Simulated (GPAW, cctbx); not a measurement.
## What do these deviations say about the bonding?

ZnCd3Te4, P-43m (no. 215), a = 6.4901 Å, b = 6.4901 Å, c = 6.4901 Å, α = 90.00°, β = 90.00°, γ = 90.00°.

```
atom  mult.       x       y       z
 Te1      4  0.2602  0.2602  0.7398
 Cd1      3       0       0     1/2
 Zn1      1     1/2     1/2     1/2
```

The cell is our own: ordered zincblende alloy in the eight-atom cube, 3 of 4 Zn sites given to Cd.

Absolute values of the static structure factors of the conventional cell from DFT (PBE, GPAW) against free spherical atoms, in electrons:

```
hkl  d (Å)  free atoms  crystal
010  6.490        4.60     4.54
011  4.589       15.92    15.92
111  3.747      240.05   240.26
020  3.245       25.97    26.54
021  2.902       26.34    26.35
121  2.650       26.63    26.61
022  2.295      296.60   296.24
122  2.163        4.74     4.78
030  2.163       44.41    44.40
031  2.052       15.64    15.68
```

**Question.** Which way does charge move, and which reflections show it best?

Project each element's phase sum on the total phase. |F| rises if density moves to atoms that scatter in phase and falls if it moves to atoms that scatter against it; the rule is for low angles, since changes of shape take over beyond. Where all elements are in phase the terms compete, and the compactness of the donor's and the acceptor's density matters too.

| hkl | Te in phase | Cd in phase | Zn in phase | change (e) | (%) |
| --- | --- | --- | --- | --- | --- |
| 010 | -0.3 | +1.0 | -1.0 | -0.06 | -1.2 |
| 011 | 0.0 | +1.0 | -1.0 | 0.00 | 0.0 |
| 111 | +3.0 | +1.9 | +0.6 | +0.21 | +0.1 |
| 020 | +4.0 | -3.0 | -1.0 | +0.57 | +2.2 |
| 021 | +0.3 | +1.0 | -1.0 | +0.01 | 0.0 |
| 121 | +0.4 | +0.6 | -0.6 | -0.03 | -0.1 |
| 022 | +3.9 | +3.0 | +1.0 | -0.36 | -0.1 |
| 122 | -0.2 | +0.8 | -0.8 | +0.04 | +0.8 |

Low-angle reflections that set elements apart and change by more than 0.05 e: 010 and 020 (011, 021, 121 and 122 hardly move and tell little). The signs fit a gain of density on Te and a loss on Cd and Zn. The best witness is 020, +2.2 %, where Te enters with +4.0. The real-space density agrees: Voronoi charges Te -0.21, Cd +0.23, Zn +0.16 e. The shortest bond, Te–Zn, has Δρ = +0.08 e/Å³ at its midpoint.

What the underlying runs cost (ZnCd3Te4), on shared hosts:

| program | run | level | atoms | k-mesh | cutoff | hardware | wall time |
| --- | --- | --- | --- | --- | --- | --- | --- |
| GPAW | relaxation | PBE | 8 | 3×3×3 | 650 eV | 4 MPI ranks of Arm Neoverse V2 | 2 min |
| GPAW | SCF and density | PBE | 8 | 4×4×4 | 600 eV | 4 MPI ranks of Arm Neoverse V2 | 34 s |
| cctbx | structure factors | – | – | – | – | 1 thread of Arm Neoverse V2 | 0.29 s |

Each time is that of one step. Some steps read the files of earlier runs, which need not all be listed here.

[Outputs are excerpts: Python notices, other lines and further rows are left out; steps that failed or that the build refused (PBEsol, TPSS) are not shown.]

[Logs are printed without paths, hosts, clocks, repeated set-up lines and the standing remarks that a program may print on its own settings, such as how far it seeks lower states.]
